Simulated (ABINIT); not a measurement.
Entries from a set of simulations; values are calculated unless marked as measured.

```json
{"subject": "BeInCl3 (Pm-3m): third-order response", "lattice_ang": [[4.5343, 0.0, 0.0], [0.0, 4.5343, 0.0], [0.0, 0.0, 4.5343]], "atoms": [["In", 0.0, 0.0, 0.0], ["Be", 0.5, 0.5, 0.5], ["Cl", 0.5, 0.5, 0.0], ["Cl", 0.5, 0.0, 0.5], ["Cl", 0.0, 0.5, 0.5]], "method": "DFT LDA, scalar-relativistic, plane waves, HGH norm-conserving pseudopotentials", "program": "ABINIT 10.8.3", "settings_of_one_run": "cutoff 40 Ha, 4×4×4 k-mesh, nonlocal form Legendre, fixed occupations, q point (0, 0, 0), field response on, Raman on, tolvrs 1.00e-10", "notes": "The structure was built from a prototype and need not be the compound’s stable phase. The program’s warnings: Pseudopotential file pspxc: 1, not equal TO input ixc: 7 \n and input ival=0 not equal disk file ival=13\n. The base run prints -0.36 GPa, mostly the error of a finite basis; the relaxation, with a smoothed and higher cutoff, had brought the cell to rest. These are harmonic frequencies at zero temperature: anharmonic shifts and linewidths and thermal expansion are left out. The HGH files keep few electrons and have no core correction, which is cheap but rough for In.", "results": {"space_group_after_relaxation": "Pm-3m", "volume_per_atom": "18.6 Å³", "highest_optical_zone_centre_mode_no_lo_to_term": "224.6 cm⁻¹", "lowest_optical_zone_centre_mode": "-286.9 cm⁻¹", "highest_mode_moved_by_the_lo_to_term": "227.2 cm⁻¹", "mean_high_frequency_dielectric_constant": "5.98", "largest_born_charge_in_size_third_of_the_trace": "2.81 e", "imaginary_optical_modes_at_the_zone_centre_no_q_mesh_in_this_session": "yes"}}
```

Wall times in the study that this comes from, which may hold more runs than are used here (ABINIT, LDA, BeInCl3, 5 atoms, k-mesh 4×4×4), on shared hosts:

| run | cutoff | hardware | runs | wall time |
| --- | --- | --- | --- | --- |
| single point | 40 Ha | 4 MPI ranks of Arm Neoverse V1 | 2 | 4.7 to 9.9 s each |
| relax cell and atoms | 40 Ha | 4 MPI ranks of Arm Neoverse V1 | 1 | 75 s |
| relax cell and atoms | 49 Ha | 4 MPI ranks of Arm Neoverse V1 | 1 | 43 s |
| non-self-consistent bands | 40 Ha | 4 MPI ranks of Arm Neoverse V1 | 1 | 13 s |
| zone-centre linear response | 40 Ha | 4 MPI ranks of Arm Neoverse V1 | 1 | 4.4 min |
| zone-centre analysis | 40 Ha | 1 thread of Arm Neoverse V1 | 2 | 1.5 s each |

Each time is that of one step. Some steps read the files of earlier runs, which need not all be listed here.

[Host names and launcher messages were left out of these logs when they were recorded.]

[Logs are printed without paths, hosts, clocks, repeated set-up lines and the standing remarks that a program may print on its own settings, such as how far it seeks lower states.]

[Hosts, paths, dates, database ids (printed as entryN), source tags and the programs' standing remarks are cut or masked in the printed files.]
